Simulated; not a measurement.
**TiS2 (model cell, started as fluorite): phonon inputs changed**

Wanted: the effect of changed and faulty phonon settings on TiS2 (model cell, started as fluorite).

Method: DFT PBE, scalar-relativistic, plane waves, PAW.

The structure was built from a prototype and need not be the compound's stable phase.

## (1) Starting point

It takes space group Fm-3m (No. 225, cubic). Conventional cell: a = 5.994 Å, b = 5.994 Å, c = 5.994 Å, α = 90.00°, β = 90.00°, γ = 90.00°. Nearest to Ti lie 8 S at 2.60 Å. Nearest to S lie 4 Ti at 2.60 Å. Farther neighbours and most contacts between anions are not listed.

## (2) Modes at Γ

The cell comes from relaxations at this level that are not shown. The zone centre comes first: it holds the modes that light can see, as far as symmetry allows. No field response is asked, since the mesh shows no gap.

The input, input.yaml:

```yaml
crystal:
  lattice:
    - [0.0, 2.9972305615, 2.9972305615]
    - [2.9972305615, 0.0, 2.9972305615]
    - [2.9972305615, 2.9972305615, 0.0]
  atoms:
    - { symbol: Ti, position: [0.0, 0.0, 0.0] }
    - { symbol: S, position: [0.25, 0.25, 0.25] }
    - { symbol: S, position: [0.75, 0.75, 0.75] }
kpoints:
  mp_grid: { grid: [12, 12, 12] }
hamiltonian:
  xc: pbe
scf:
  occupations: { method: methfessel_paxton, width: 0.15 }
output:
  eigenvalues: true
phonons:
  method: dfpt
```

Run with:

```console
> dft run input.yaml --threads 4 --pin off --max-ram 7168MiB --backend cpu --events-out ev --progress --plain --runs-dir out
```

Numbers of over 12 decimals in the logs are rounded to 6 here.

The program printed:

```text
zone centre: on kpoints.mp_grid the ground state, and the responses unless they are solved on pairs of k-points, stand on 163 of the mesh's 1728 k-points, reduced under 8 symmetry operations, with k and −k counted as one. Each operation leaves every solved displacement unchanged or reverses it
Engine: dft, aarch64-unknown-linux-gnu
Pseudopotentials: kind: paw
Pseudopotential: Ti, paw, valence charge 12, recommended cutoff 420 eV (normal), Ti.paw
Pseudopotential: S, paw, valence charge 6, recommended cutoff 420 eV (normal), S.paw
Functional definition: PBE
  parameter kappa = 0.804
  parameter beta = 0.066725
  exchange = pbe_x(kappa = kappa, mu = beta*pi^2/3)
  correlation = pbe_c(beta = beta)
Crystal: 3 atoms, lattice volume = 53.851 Å³
Basis set: ecut = 420 eV, 1067 PW (Γ), exchange–correlation on 60×60×60 points (8 copies of the dense FFT grid, shifted against one another)
Bands: 16, of which v1, the nominal top of the filled ones, is band 12 counted from 1 (11 counted from 0)
Symmetry: 48 space group operations
k-points: 163 of 1728 (irreducible under 8 space group operations, time reversal used)
Non-local potential: Ti, projectors of the file, l = 0: 3, l = 1: 2, l = 2: 3, l = 3: 1
Non-local potential: S, projectors of the file, l = 0: 2, l = 1: 2, l = 2: 2
PAW form: soft (Blöchl's): semilocal exchange-correlation on the pseudo side does not see the compensation charge
PAW one-centre angular grid: Ti, 590 points (default); XC on 64 Gauss nodes
PAW one-centre angular grid: S, 110 points (default); XC on 64 Gauss nodes
Initial density: superposition of atomic densities (neutral atoms: chi_scale 0, normalization atom), corrected by the library's trained network
Initial wavefunctions: pseudopotential atomic-orbital guess
Functional: x = pbe(κ = 0.804, μ = 0.219515), c = pbe(β = 0.066725)
SCF iter   1: F=—  HF=-4306.383708 eV  |F-HF|=—  |Δ(HF+E_count)|=         —  Δρ=4.23e-3  dr2=4.70e-3  ethr=1.77e-3  ⟨swp⟩=5.0  Hψ=13387  notcnv=0
preconditioner: auto → LDOS  [metal: Δε(μ)=0.005 eV  Ē_g=6.932 eV  σ=0.150 eV  W_gap=0.03  n_scr=14 (ndim 8)  ℏωp=20.2 eV  f_vac=0.022  D(μ)=3.93/eV (n_scr^D=58)  β→1.0]
SCF iter   2: F=—  HF=-4306.385348 eV  |F-HF|=—  |Δ(HF+E_count)|=   1.64e-3  S|Δr|=    0.00e0  Δρ=1.54e-3  dr2=2.34e-3  ethr=1.96e-5  ⟨swp⟩=2.7  Hψ=5999  notcnv=0
SCF iter   3: F=—  HF=-4306.385119 eV  |F-HF|=—  |Δ(HF+E_count)|=   2.29e-4  S|Δr|=    0.00e0  Δρ=5.77e-4  dr2=1.15e-4  ethr=9.76e-6  ⟨swp⟩=2.5  Hψ=3800  notcnv=0
SCF iter   4: F=—  HF=-4306.385134 eV  |F-HF|=—  |Δ(HF+E_count)|=   1.51e-5  S|Δr|=    0.00e0  Δρ=1.80e-4  dr2=1.55e-5  ethr=4.77e-7  ⟨swp⟩=2.0  Hψ=3752  notcnv=0
SCF iter   5: F=—  HF=-4306.385135 eV  |F-HF|=—  |Δ(HF+E_count)|=   1.48e-6  S|Δr|=    0.00e0  Δρ=4.94e-5  dr2=4.91e-7  ethr=6.45e-8  ⟨swp⟩=2.9  Hψ=4906  notcnv=0
SCF iter   6: F=—  HF=-4306.385136 eV  |F-HF|=—  |Δ(HF+E_count)|=   8.90e-7  S|Δr|=    0.00e0  Δρ=1.02e-5  dr2=4.96e-8  ethr=2.04e-9  ⟨swp⟩=2.9  Hψ=4816  notcnv=0
SCF iter   7: F=—  HF=-4306.385136 eV  |F-HF|=—  |Δ(HF+E_count)|=   1.19e-8  S|Δr|=    0.00e0  Δρ=1.52e-6  dr2=1.54e-9  ethr=2.07e-10  ⟨swp⟩=2.1  Hψ=3146  notcnv=0
SCF iter   8: F=-4306.385136 eV  HF=-4306.385136 eV  |F-HF|=9.09e-12  |Δ(HF+E_count)|=  3.08e-10  S|Δr|=    0.00e0  Δρ=1.12e-7  dr2=6.22e-12  ethr=1.00e-12  ⟨swp⟩=4.6  Hψ=13636  notcnv=0
SCF 1 converged in 8 iterations: F = -4306.385136 eV  dr2 = 6.22e-12
  greatest PAW one-centre occupation: 0.999 electrons in one spin orbital (limit 2), on the Ti atom at site 0 (counted from 0), in its partial waves of l = 0
DFPT response loops at Γ: preconditioner auto → Kerker (q_TF=auto, 2.384 Å⁻¹) (partly filled bands, converged f_vac=0.019); β = 1.00, the filter's whole step (`scf.mixing.beta` (0.50) is not read by the response loops under this deck's `scf.mixing.preconditioner`; to damp them name `kerker` or `kerker_dos`, under which they read `scf.mixing.beta`, and type it under 1.00, their step now; both keys bind the ground state too); Broyden in place of MSR1
SCF converged after 8 iterations
Stability not checked: this state was not tested for a lower state beside it, because cold or Methfessel-Paxton smearing, or corrected tetrahedra, fill the levels in a way that the test cannot read (fill_not_monotonic; see scf.lower_state_search)
Free energy (F): -4306.385136 eV
Harris-Foulkes:  -4306.385136 eV  (|F-HF|=9.09e-12)
Internal energy: -4306.386143 eV  (E = F + TS)
E sigma→0 (E₀):  -4306.385388 eV
Entropy (-TS):   0.001007 eV (0.336 meV/atom)
Fermi energy:    9.624428 eV
--- Per-component energies (eV) ---
  E_band       = -184.557026
  E_kinetic    = 484.891762
  E_local      = -1253.340635  (includes V_loc(G=0)·N_el)
  E_nonlocal   = 64.586972
  E_hartree    = 497.968025
  E_xc         = -292.279615
  E_vxc        = -297.636676  (∫ρ·V_xc dr)
  E_paw        = -2247.111802  (= ΣΔE_a)
  E_vpaw       = -178.994602  (= ΣTr[D̂ρ^β])
  E_aug_tail   = 0.000116  (compensation charges beyond the density's cutoff)
  E_ewald      = -1561.100967
  E_smearing   = 0.001007  (= −TS)
  E_closure    = 0.000000  (closes the sum)
  Σ components = -4306.385136   (vs F -4306.385136, Δ=0.00e0)
--- Band table (eV; the first three rows and the last of 163) ---
  k-point 0: bands = [... 8 lower, 4.4562, 8.9575, 8.9575, 8.9575, 9.3587, 9.3587, 12.4191, 12.4191]
  k-point 1: bands = [... 8 lower, 4.6107, 8.5577, 8.5577, 8.7204, 9.6822, 9.6822, 12.0823, 12.3191]
  k-point 2: bands = [... 8 lower, 5.0118, 8.0132, 8.0132, 8.1409, 9.9653, 9.9653, 11.5081, 12.1725]
  k-point 162: bands = [... 8 lower, 6.2241, 6.2241, 7.9091, 9.9096, 10.1113, 10.1611, 11.0608, 11.0608]
--- Phonons (Γ-DFPT): 2 representative perturbations + reference, on 163 of 1728 k-points (Σ response iterations 6) ---
  k mesh reduced under 8 symmetry operations, with k and −k counted as one. Each operation leaves every solved displacement unchanged or reverses it
  ASR residual: 1.637e-5 → 0.000e0 eV/Å²; symmetrization residual: 1.451e-6 eV/Å²
  ASR residual per site (eV/Å²): 2.99e-6 1.64e-5 1.64e-5
  Γ frequencies (cm⁻¹): 0.00 0.00 0.00 170.92 170.92 170.92 236.65 236.65 236.65
  non-analytic LO–TO correction: not included (Born effective charges unavailable; polar crystals: no LO–TO splitting at Γ)
```

Run time: 11 s. Hardware: 4 threads of Arm Neoverse V1, shared host; peak memory 0.76 GiB; 40 s of CPU time.

Reading the cycles: dr2 is the Hartree energy of the density residual (eV), the measure of convergence; HF is the Harris–Foulkes estimate of the energy, which meets the free energy F at convergence.

Numbers from this step:

```yaml
volume_per_atom: 17.95 Å³
gap_on_the_k_mesh: 0 eV
sum_rule_residual_before_enforcement: 1.64e-5 eV/Å²
point_group: m-3m
highest_optical_mode_at_the_zone_centre_no_lo_to_term: 236.7 cm⁻¹
lowest_optical_zone_centre_mode: 170.9 cm⁻¹
```

Patterns of degenerate modes are one choice out of their space. Modes at Γ, with each element's share of the kinetic energy:

```tsv
mode	frequency (cm⁻¹)	symmetry	Ti %	S %
1	0.0	acoustic	43	57
2	0.0	acoustic	43	57
3	0.0	acoustic	43	57
4	170.9	T1u	57	43
5	170.9	T1u	57	43
6	170.9	T1u	57	43
7	236.7	T2g	0	100
8	236.7	T2g	0	100
9	236.7	T2g	0	100
```

Displacements in mode 6 (170.9 cm⁻¹), the largest set to 1:
```
Ti1  0.00  0.00  1.00
S2   0.00  0.00 -0.75
S3   0.00  0.00 -0.75
```

Displacements in mode 8 (236.7 cm⁻¹), the largest set to 1:
```
Ti1  0.00  0.00  0.00
S2  -0.09 -0.40 -1.00
S3   0.09  0.40  1.00
```

Before it was imposed, the acoustic sum rule was missed by 1.6e-5 eV/Å². Small misses are needed for a sound result but don't prove that mesh and cutoff are converged. The lowest optical mode is real, 171 cm⁻¹.

## (3) Response at finite wavevector

Stability and thermal properties need the whole zone. Linear response on a 4×4×4 q mesh gives force constants as far as a supercell of that size would.

input.yaml: that of step 2 with these lines changed.

```diff
@@ -19 +19,8 @@
   method: dfpt
+  qmesh: [4, 4, 4]
+  temperatures: { t_max: 1000, t_step: 50 }
+  qpath:
+    path:
+      - [[0.0, 0.0, 0.0], [0.5, 0.0, 0.5], [0.625, 0.25, 0.625]]
+      - [[0.375, 0.375, 0.75], [0.0, 0.0, 0.0], [0.5, 0.5, 0.5], [0.5, 0.25, 0.75], [0.5, 0.0, 0.5]]
+    npoints: 10
```

The program printed:

```text
Warning: phonons: the dynamical matrix that this run interpolates holds no multipole term above the dipole-dipole one, and a site of this crystal is no centre of inversion, so its interpolated transverse optical and acoustic branches and sound speeds can stay off near Gamma, and the density of states and the thermodynamics with them. What a run solves at a wave vector of phonons.qpoints, Gamma apart, where the deck admits one, is free of this, and under fd what a larger phonons.supercell samples
[...]
Crystal: 3 atoms, lattice volume = 53.851 Å³
Basis set: ecut = 420 eV, 1067 PW (Γ), exchange–correlation on 60×60×60 points (8 copies of the dense FFT grid, shifted against one another)
Bands: 16, of which v1, the nominal top of the filled ones, is band 12 counted from 1 (11 counted from 0)
Symmetry: 48 space group operations
k-points: 72 of 1728
[...]
SCF iter   1: F=—  HF=-4306.383720 eV  |F-HF|=—  |Δ(HF+E_count)|=         —  Δρ=4.23e-3  dr2=4.70e-3  ethr=1.77e-3  ⟨swp⟩=5.0  Hψ=5895  notcnv=0
[...]
SCF iter   8: F=-4306.385136 eV  HF=-4306.385136 eV  |F-HF|=7.28e-12  |Δ(HF+E_count)|=  3.01e-10  S|Δr|=    0.00e0  Δρ=1.15e-7  dr2=6.52e-12  ethr=1.00e-12  ⟨swp⟩=4.6  Hψ=6033  notcnv=0
SCF 1 converged in 8 iterations: F = -4306.385136 eV  dr2 = 6.52e-12
[...]
iter 1 solved again at ethr=3.94e-8 eV; its pass at ethr=3.10e-3 eV (dr2=9.46e-6 eV) is discarded
SCF iter   1: F=—  HF=-4306.385136 eV  |F-HF|=—  |Δ(HF+E_count)|=         —  Δρ=2.17e-7  dr2=3.51e-11  ethr=3.94e-8  ⟨swp⟩=3.1  Hψ=9143  notcnv=0
eigensolver tolerance schedule: the retry pair's looser diagonalisation over-reported the residual by 269660.13 of it (diagonalisation noise at an unbounded share of the residual, at the tolerance the schedule requests for it); recorded, not acted on — ethr = c·dr2/N_el stays at c = 1.0e-1
[...]
SCF iter   2: F=—  HF=-4306.385136 eV  |F-HF|=—  |Δ(HF+E_count)|=   4.01e-7  S|Δr|=    0.00e0  Δρ=1.33e-7  dr2=7.54e-12  ethr=1.00e-12  ⟨swp⟩=2.9  Hψ=5374  notcnv=0
SCF iter   3: F=-4306.385136 eV  HF=-4306.385136 eV  |F-HF|=0.00e0  |Δ(HF+E_count)|=  1.82e-12  S|Δr|=    0.00e0  Δρ=4.29e-8  dr2=6.60e-13  ethr=1.00e-12  ⟨swp⟩=1.0  Hψ=2594  notcnv=0
SCF 2 converged in 3 iterations: F = -4306.385136 eV  dr2 = 6.60e-13
phonons: the bands overlap, so this run is a metal and interpolates without the dipole-dipole term. If the crystal is really an insulator or semiconductor, its LO-TO splitting is missing
NSCF: frozen V_eff on 72 k-points
[...]
DFPT response loops at q = (0, 0, 0) (fractional): preconditioner auto → Kerker (q_TF=auto, 2.384 Å⁻¹) (partly filled bands, converged f_vac=0.019); β = 1.00, the filter's whole step (`scf.mixing.beta` (0.50) is not read by the response loops under this deck's `scf.mixing.preconditioner`; to damp them name `kerker` or `kerker_dos`, under which they read `scf.mixing.beta`, and type it under 1.00, their step now; both keys bind the ground state too); Broyden in place of MSR1
[...]
SCF converged after 8 iterations
[...]
Free energy (F): -4306.385136 eV
[...]
Internal energy: -4306.386143 eV  (E = F + TS)
E sigma→0 (E₀):  -4306.385388 eV
Entropy (-TS):   0.001007 eV (0.336 meV/atom)
Fermi energy:    9.624428 eV
[...]
--- Band table (eV; the first three rows and the last of 72) ---
  k-point 0: bands = [... 8 lower, 4.4562, 8.9575, 8.9575, 8.9575, 9.3587, 9.3587, 12.4191, 12.4191]
  k-point 1: bands = [... 8 lower, 4.6107, 8.5577, 8.5577, 8.7204, 9.6822, 9.6822, 12.0823, 12.3191]
  k-point 2: bands = [... 8 lower, 5.0118, 8.0132, 8.0132, 8.1409, 9.9653, 9.9653, 11.5081, 12.1725]
  k-point 71: bands = [... 8 lower, 6.2241, 6.2241, 7.9091, 9.9096, 10.1113, 10.1611, 11.0608, 11.0608]
--- Phonons (Γ-DFPT): 2 representative perturbations + reference (Σ response iterations 6) ---
  ASR residual: 1.869e-5 → 0.000e0 eV/Å²; symmetrization residual: 1.133e-6 eV/Å²
  ASR residual per site (eV/Å²): 1.06e-5 1.87e-5 1.87e-5
  Γ frequencies (cm⁻¹): 0.00 0.00 0.00 170.92 170.92 170.92 236.65 236.65 236.65
--- Phonons (arbitrary-q DFPT): 8 irreducible q on the 4×4×4 mesh ---
  q = [0.0000, 0.0000, 0.0000] (star 1, of the zone-centre solve; hermiticity 5.61e-7, symmetrization 2.84e-12): -0.00 0.00 0.00 170.92 170.92 170.92 236.65 236.65 236.65
  q = [0.0000, 0.0000, 0.2500] (star 8, 2 solved perturbations on 936 of 1728 k-point pairs; hermiticity 7.70e-7, symmetrization 1.96e-12): 41.10 41.10 89.83 104.87 104.87 130.36 213.89 228.95 228.95
[...]
q = [0.0000, 0.2500, 0.2500] (star 6, 4 solved perturbations in 1608 linear systems a pass and spin channel, the states on 510 of 1728 k-point pairs; hermiticity 6.03e-7, symmetrization 3.63e-13): -66.75 -66.75 62.89 84.19 84.19 156.43 237.06 237.06 248.66
[...]
sum rule: each row above includes the acoustic sum rule's correction from the zone centre's row sums; it moved no ω² by more than (0.40 cm⁻¹)²
  mesh force constants: q→R imaginary residual 1.41e-17; ASR residual 1.869e-5 → 0.000e0 eV/Å²; symmetrization residual 1.776e-15 eV/Å²
  interpolated dispersion: 62 rows × 9 modes
  density of states and harmonic sums: on the 20×20×20 q-mesh, interpolated from the force constants of a 4×4×4 supercell (no non-analytic term)
  largest difference from the sums on the solved wave vectors: F 2.41e-2 eV, S 3.67e-5 and C_V 1.26e-5 eV/K
  zero-point energy: 0.069905 eV/cell   skipped modes (ω ≤ 0): 599, of them read as no rigid motion or as one in doubt: 596 (2.427e0 modes/cell left out, lowest -264.59 cm⁻¹)   left out of the sums: 2.70e-1 of the cell's modes: C_V's classical limit lies that fraction below 3 k_B per atom; for a crystal, a wire or a layer, F and S can be off by more, and a phonons.interpolated_qmesh denser along its periods is the remedy for the sampling
```

Wall time 5.9 min (4 threads); peak memory 3.6 GiB; 23 min of CPU time.

This step gave:

```
sum-rule residual before enforcement                    : 1.87e-5 eV/Å²
lowest frequency on the path                            : -264.6 cm⁻¹
highest frequency on the path or at a solved wavevector : 309 cm⁻¹
lowest mode on the q mesh (acoustic modes at Γ apart)   : -264.6 cm⁻¹
```

Frequencies (cm⁻¹) solved at each irreducible wavevector; negative means imaginary. Frequencies by wavevector, by row:

```tsv
q in reciprocal lattice units	star	mode 1	mode 2	mode 3	mode 4	mode 5	mode 6	mode 7	mode 8	mode 9
0 0 0	1	0	0	0	170.9	170.9	170.9	236.7	236.7	236.7
0 0 0.25	8	41.1	41.1	89.8	104.9	104.9	130.4	213.9	228.9	228.9
0 0 -0.5	4	-70.7	-70.7	83.3	83.3	115.5	200.3	209.4	220.7	220.7
0 0.25 0.25	6	-66.8	-66.8	62.9	84.2	84.2	156.4	237.1	237.1	248.7
0 0.25 -0.5	24	-125.5	-88.3	-49.5	111	119.6	162.1	218.7	235.6	274.9
0 0.25 -0.25	12	-104.5	-36.9	25.3	114.1	155.4	179.3	186.7	231	253.7
0 -0.5 -0.5	3	-264.6	-110.3	-110.3	128	128	202.6	225.4	225.4	309
0.25 -0.5 -0.25	6	-168.7	-107.1	-104.9	101.9	101.9	172.9	172.9	270.8	282.7
```

Symmetry leaves 8 wavevectors to solve. The lowest mode among them, the acoustic zeros apart, lies at q = (0, -0.5, -0.5) and is imaginary, 264.6i cm⁻¹, so the energy falls along it.

(Continued in part 2 of 2.)

[Logs are printed without paths, hosts, clocks, repeated set-up lines and the standing remarks that a program may print on its own settings, such as how far it seeks lower states.]

[Hosts, paths, dates, database ids (printed as entryN), source tags and the programs' standing remarks are cut or masked in the printed files.]
